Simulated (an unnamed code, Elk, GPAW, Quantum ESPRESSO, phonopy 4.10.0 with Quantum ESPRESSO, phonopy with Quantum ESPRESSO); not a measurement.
# RePb3 (Pm-3m): zone-centre modes from displaced atoms, part 2 of 2

Is this structure of RePb3 (Pm-3m) stable at the zone centre?

Quantum ESPRESSO 7.5; DFT LDA, scalar-relativistic, plane waves, JTH PAW pseudopotentials (first level; the others are named where they enter).

So far. Step 2 (A first look): No gap opens on this mesh, so smearing is kept; the start stands at -7.1 GPa.

The structure was built from a prototype and need not be the compound's stable phase.

## (5) From forces to phonons, Quantum ESPRESSO LDA (own cell)

Forces over shifts give the constants, symmetry fills in the rest, and the drift of the forces is removed so that the acoustic modes vanish at Γ.

The input, phonons.py:

```python
import numpy as np
import phonopy

ph = phonopy.load('phonopy_disp.yaml', produce_fc=False, is_nac=False)
f = np.load('forces.npy')
ph.forces = f - f.mean(axis=1, keepdims=True)
ph.produce_force_constants()
ph.symmetrize_force_constants()
ph.run_qpoints([[0, 0, 0]])
print('THz', np.round(ph.qpoints.frequencies[0], 3))
ph.set_irreps([0, 0, 0], degeneracy_tolerance=0.05)
ph.show_irreps()
```

On the command line:

```console
python phonons.py
```

The program printed:

```text
THz [-1.709 -1.709 -1.709 -0.     0.     0.     1.228  1.228  1.228  3.456
  3.456  3.456]

-------------------------------
  Irreducible representations
-------------------------------
q-point: [0. 0. 0.]
Point group: m-3m
Point group at q-point: m-3m

Original rotation matrices:

     1         2         3         4         5         6
 --------  --------  --------  --------  --------  --------
  1  0  0  -1  0  0   0 -1  0   0  1  0  -1  0  0   1  0  0
  0  1  0   0 -1  0   1  0  0  -1  0  0   0 -1  0   0  1  0
  0  0  1   0  0 -1   0  0  1   0  0 -1   0  0  1   0  0 -1

     7         8         9        10        11        12
 --------  --------  --------  --------  --------  --------
  0  1  0   0 -1  0   1  0  0  -1  0  0   0 -1  0   0  1  0
 -1  0  0   1  0  0   0 -1  0   0  1  0  -1  0  0   1  0  0
  0  0  1   0  0 -1   0  0 -1   0  0  1   0  0 -1   0  0  1

    13        14        15        16        17        18
 --------  --------  --------  --------  --------  --------
 -1  0  0   1  0  0   0  1  0   0 -1  0   0  0  1   0  0 -1
  0  1  0   0 -1  0   1  0  0  -1  0  0   1  0  0  -1  0  0
  0  0 -1   0  0  1   0  0 -1   0  0  1   0  1  0   0 -1  0

    19        20        21        22        23        24
 --------  --------  --------  --------  --------  --------
  0  0  1   0  0 -1   0  0  1   0  0 -1   0  0  1   0  0 -1
  0 -1  0   0  1  0  -1  0  0   1  0  0   0  1  0   0 -1  0
  1  0  0  -1  0  0   0 -1  0   0  1  0  -1  0  0   1  0  0

    25        26        27        28        29        30
 --------  --------  --------  --------  --------  --------
  0  0 -1   0  0  1   0  0 -1   0  0  1   0  0 -1   0  0  1
  1  0  0  -1  0  0   0 -1  0   0  1  0  -1  0  0   1  0  0
  0 -1  0   0  1  0  -1  0  0   1  0  0   0  1  0   0 -1  0

    31        32        33        34        35        36
 --------  --------  --------  --------  --------  --------
  0  0 -1   0  0  1   0  1  0   0 -1  0   1  0  0  -1  0  0
[...]
37        38        39        40        41        42
 --------  --------  --------  --------  --------  --------
[...]
43        44        45        46        47        48
 --------  --------  --------  --------  --------  --------
[...]
Transformation matrix:

 1.000  0.000  0.000
 0.000  1.000  0.000
 0.000  0.000  1.000

Rotation matrices after transformation matrix:

     E         i        C4        S4       C4^2       sgh
 --------  --------  --------  --------  --------  --------
[...]
C4        S4       C4^2       sgh       C2        sgd
 --------  --------  --------  --------  --------  --------
[...]
C4^2       sgh       C2        sgd       C3        S6
 --------  --------  --------  --------  --------  --------
[...]
C2        sgd       C3        S6        C4        S4
 --------  --------  --------  --------  --------  --------
[...]
C3        S6        C2        sgd       C3        S6
 --------  --------  --------  --------  --------  --------
[...]
C4        S4        C3        S6        C4        S4
 --------  --------  --------  --------  --------  --------
[...]
0  1  0   0 -1  0   0  0  1   0  0 -1   0  0  1   0  0 -1
  1  0  0  -1  0  0   1  0  0  -1  0  0   0 -1  0   0  1  0

    C3        S6        C2        sgd       C3        S6
 --------  --------  --------  --------  --------  --------
  0 -1  0   0  1  0  -1  0  0   1  0  0   0 -1  0   0  1  0
  0  0  1   0  0 -1   0  0  1   0  0 -1   0  0 -1   0  0  1
 -1  0  0   1  0  0   0  1  0   0 -1  0   1  0  0  -1  0  0

    C2        sgd       C3        S6        C4        S4
 --------  --------  --------  --------  --------  --------
 -1  0  0   1  0  0   0  1  0   0 -1  0   1  0  0  -1  0  0
  0  0 -1   0  0  1   0  0 -1   0  0  1   0  0 -1   0  0  1
  0 -1  0   0  1  0  -1  0  0   1  0  0   0  1  0   0 -1  0

Character table:

  1 (  -1.709): T1u
    ( 3,   0.0) ( 3, 180.0) ( 1,   0.0) ( 1, 180.0) ( 1, 180.0) ( 1,   0.0)
    ( 1,   0.0) ( 1, 180.0) ( 1, 180.0) ( 1,   0.0) ( 1, 180.0) ( 1,   0.0)
    ( 1, 180.0) ( 1,   0.0) ( 1, 180.0) ( 1,   0.0) ( 0,   0.0) ( 0,   0.0)
    ( 1, 180.0) ( 1,   0.0) ( 0,   0.0) ( 0,   0.0) ( 1,   0.0) ( 1, 180.0)
    ( 0,   0.0) ( 0,   0.0) ( 1, 180.0) ( 1,   0.0) ( 0,   0.0) ( 0,   0.0)
    ( 1,   0.0) ( 1, 180.0) ( 0,   0.0) ( 0,   0.0) ( 1,   0.0) ( 1, 180.0)
    ( 0,   0.0) ( 0,   0.0) ( 1, 180.0) ( 1,   0.0) ( 0,   0.0) ( 0,   0.0)
    ( 1, 180.0) ( 1,   0.0) ( 0,   0.0) ( 0,   0.0) ( 1,   0.0) ( 1, 180.0)

  4 (   0.000): T1u
    ( 3,   0.0) ( 3, 180.0) ( 1,   0.0) ( 1, 180.0) ( 1, 180.0) ( 1,   0.0)
    ( 1,   0.0) ( 1, 180.0) ( 1, 180.0) ( 1,   0.0) ( 1, 180.0) ( 1,   0.0)
    ( 1, 180.0) ( 1,   0.0) ( 1, 180.0) ( 1,   0.0) ( 0,   0.0) ( 0,   0.0)
    ( 1, 180.0) ( 1,   0.0) ( 0,   0.0) ( 0,   0.0) ( 1,   0.0) ( 1, 180.0)
    ( 0,   0.0) ( 0,   0.0) ( 1, 180.0) ( 1,   0.0) ( 0,   0.0) ( 0,   0.0)
    ( 1,   0.0) ( 1, 180.0) ( 0,   0.0) ( 0,   0.0) ( 1,   0.0) ( 1, 180.0)
    ( 0,   0.0) ( 0,   0.0) ( 1, 180.0) ( 1,   0.0) ( 0,   0.0) ( 0,   0.0)
    ( 1, 180.0) ( 1,   0.0) ( 0,   0.0) ( 0,   0.0) ( 1,   0.0) ( 1, 180.0)

  7 (   1.228): T2u
[...]
10 (   3.456): T1u
    ( 3,   0.0) ( 3, 180.0) ( 1,   0.0) ( 1, 180.0) ( 1, 180.0) ( 1,   0.0)
    ( 1,   0.0) ( 1, 180.0) ( 1, 180.0) ( 1,   0.0) ( 1, 180.0) ( 1,   0.0)
    ( 1, 180.0) ( 1,   0.0) ( 1, 180.0) ( 1,   0.0) ( 0,   0.0) ( 0,   0.0)
    ( 1, 180.0) ( 1,   0.0) ( 0,   0.0) ( 0,   0.0) ( 1,   0.0) ( 1, 180.0)
    ( 0,   0.0) ( 0,   0.0) ( 1, 180.0) ( 1,   0.0) ( 0,   0.0) ( 0,   0.0)
    ( 1,   0.0) ( 1, 180.0) ( 0,   0.0) ( 0,   0.0) ( 1,   0.0) ( 1, 180.0)
    ( 0,   0.0) ( 0,   0.0) ( 1, 180.0) ( 1,   0.0) ( 0,   0.0) ( 0,   0.0)
    ( 1, 180.0) ( 1,   0.0) ( 0,   0.0) ( 0,   0.0) ( 1,   0.0) ( 1, 180.0)
```

Worked out from the results:

* highest optical zone-centre mode (no LO-TO term): 115.3 cm⁻¹
* lowest optical zone-centre mode: -57.02 cm⁻¹

No LO-TO term; unit eigenvectors of the mass-weighted matrix. The modes at Γ (shares of kinetic energy by element, %) (negative means imaginary):

| mode | frequency (cm⁻¹) | symmetry | Re % | Pb % |
| --- | --- | --- | --- | --- |
| 1 | -57.0 | T1u | 77 | 23 |
| 2 | -57.0 | T1u | 77 | 23 |
| 3 | -57.0 | T1u | 77 | 23 |
| 4 | 0.0 | T1u | 23 | 77 |
| 5 | 0.0 | T1u | 23 | 77 |
| 6 | 0.0 | T1u | 23 | 77 |
| 7 | 41.0 | T2u | 0 | 100 |
| 8 | 41.0 | T2u | 0 | 100 |
| 9 | 41.0 | T2u | 0 | 100 |
| 10 | 115.3 | T1u | 0 | 100 |
| 11 | 115.3 | T1u | 0 | 100 |
| 12 | 115.3 | T1u | 0 | 100 |

Displacements in mode 1 (-57.0 cm⁻¹), the largest set to 1:
```
Re1  0.00  0.34  1.00
Pb2  0.00 -0.11 -0.31
Pb3  0.00 -0.10 -0.31
Pb4  0.00 -0.11 -0.28
```

Displacements in mode 8 (41.0 cm⁻¹), the largest set to 1:
```
Re1  0.00  0.00  0.00
Pb2  0.00 -0.15  0.10
Pb3  1.00  0.00 -0.10
Pb4 -1.00  0.15  0.00
```

The lowest optical mode at Γ is imaginary, 57i cm⁻¹.

## (6) Displaced cells, GPAW LDA dzp

Atomic orbitals (dzp) on a grid make a smaller and less complete basis than plane waves.

This step: DFT LDA, scalar-relativistic, numerical atomic orbitals (dzp), GPAW PAW setups (GPAW 26.7.0).

The input, forces.py:

```python
import os
import numpy as np
from ase.io import read, write
from gpaw import GPAW, FermiDirac
from glob import glob
from ase.parallel import parprint, world

def calculator(label):
    return GPAW(mode='lcao', basis='dzp', h=0.14, xc='LDA', kpts={'size': (10, 10, 10), 'gamma': True},
                occupations=FermiDirac(0.1), convergence={'density': 1e-7}, maxiter=200, txt=label + '.txt')

forces = []
for name in sorted(glob('POSCAR-*')):
    atoms = read(name, format='vasp')
    atoms.calc = calculator(name.replace('POSCAR', 'disp'))
    forces.append(atoms.get_forces())
    parprint(name, 'energy', round(atoms.get_potential_energy(), 6), 'eV  largest force', round(float(abs(forces[-1]).max()), 5), 'eV/A', flush=True)
if world.rank == 0:
    np.save('forces.npy', np.array(forces))
```

The input, POSCAR:

```
Re Pb
 1.0000000000000000
     4.5207178999999984    0.0000000000000000    0.0000000000000000
     0.0000000000000000    4.5207178999999984    0.0000000000000000
     0.0000000000000000    0.0000000000000000    4.5207178999999984
 Re  Pb 
   1   3
Direct
  0.0000000000000000  0.0000000000000000  0.0000000000000000
  0.0000000000000000  0.5000000000000000  0.5000000000000000
  0.5000000000000000  0.0000000000000000  0.5000000000000000
  0.5000000000000000  0.5000000000000000  0.0000000000000000
```

The input, displace.py:

```python
import phonopy
from phonopy.interface.calculator import read_crystal_structure, write_supercells_with_displacements

cell, info = read_crystal_structure('POSCAR', interface_mode='vasp')
ph = phonopy.Phonopy(cell, supercell_matrix=[1, 1, 1], primitive_matrix='P')
ph.generate_displacements(distance=0.01)
write_supercells_with_displacements('vasp', ph.supercell, ph.supercells_with_displacements)
ph.save('phonopy_disp.yaml')
print(len(ph.supercells_with_displacements), 'displaced supercells of', len(ph.supercell), 'atoms')
```

On the command line:

```console
python displace.py
mpirun -n 2 gpaw python forces.py
```

The program printed:

```text

```

The run was cut off at its time limit.

The time allotted to this level ran out, so this level gives no phonons.

## (7) Displaced cells, Elk LDA

An all-electron basis needs no pseudopotential; its forces carry a basis error. Each shift is made both ways, which removes forces left at rest.

This step: DFT LDA, all-electron LAPW, scalar-relativistic valence (Elk 11.2.3 (patched)).

The input, forces.py:

```python
import os
import numpy as np
from ase.io import read, write
from ase.calculators.elk import ELK, ElkProfile
from glob import glob

def calculator(label):
    return ELK(profile=ElkProfile(command='elk', sppath=os.path.abspath('species') + '/'), directory=label, tasks=[0], xctype=3, ngridk=np.array((10, 10, 10)),
               rgkmax=7.0, gmaxvr=14.0, lmaxo=8, lmaxapw=10, stype=3, swidth=0.00367, epspot=1e-8, epsengy=1e-6, maxscl=200, mixtype=3, nempty=6)

forces = []
for name in sorted(glob('POSCAR-*')):
    atoms = read(name, format='vasp')
    atoms.calc = calculator(name.replace('POSCAR', 'disp'))
    forces.append(atoms.get_forces())
    print(name, 'energy', round(atoms.get_potential_energy(), 6), 'eV  largest force', round(float(abs(forces[-1]).max()), 5), 'eV/A', flush=True)
np.save('forces.npy', np.array(forces))
```

POSCAR is that of step 6.

Changes to displace.py since step 6:

```diff
@@ -5,3 +5,3 @@
 ph = phonopy.Phonopy(cell, supercell_matrix=[1, 1, 1], primitive_matrix='P')
-ph.generate_displacements(distance=0.01)
+ph.generate_displacements(distance=0.03, is_plusminus=True)
 write_supercells_with_displacements('vasp', ph.supercell, ph.supercells_with_displacements)
```

On the command line:

```console
python displace.py
OMP_NUM_THREADS=2 python forces.py
```

The program printed:

```text
POSCAR-001 energy -2162228.547459 eV  largest force 0.04889 eV/A
POSCAR-002 energy -2162228.547447 eV  largest force 0.04895 eV/A
POSCAR-003 energy -2162228.544702 eV  largest force 0.1445 eV/A
```

The run was cut off at its time limit.

The time allotted to this level ran out, so this level gives no phonons.

## (8) Results

| Quantity | Value |
| --- | --- |
| space group after relaxation | Pm-3m |
| highest optical zone-centre mode (no LO-TO term) (first level) | 115.3 cm⁻¹ |

What this shows: With Quantum ESPRESSO LDA the optical modes of RePb3 at the zone centre run from 57i to 115 cm⁻¹, so the structure is a saddle point at this level. No phonons were obtained from GPAW LDA dzp and Elk LDA. These are harmonic frequencies at zero temperature: anharmonic shifts and linewidths and thermal expansion are left out. Spin-orbit coupling is left out, which can matter for the heavy elements here. In a metal the frequencies hang on the k mesh and the smearing, most of all near Kohn anomalies. The runs are without spin polarisation, although the cell has an odd electron count or an open d or f shell, so a magnetic state was not tested. The unnamed code's run uses PAW files made for PBE under another functional. The structure is a hypothetical one, built on a prototype.

[Host names and launcher messages were left out of these logs when they were recorded.]

[Logs are printed without paths, hosts, clocks, repeated set-up lines and the standing remarks that a program may print on its own settings, such as how far it seeks lower states.]

[Hosts, paths, dates, database ids (printed as entryN), source tags and the programs' standing remarks are cut or masked in the printed files.]
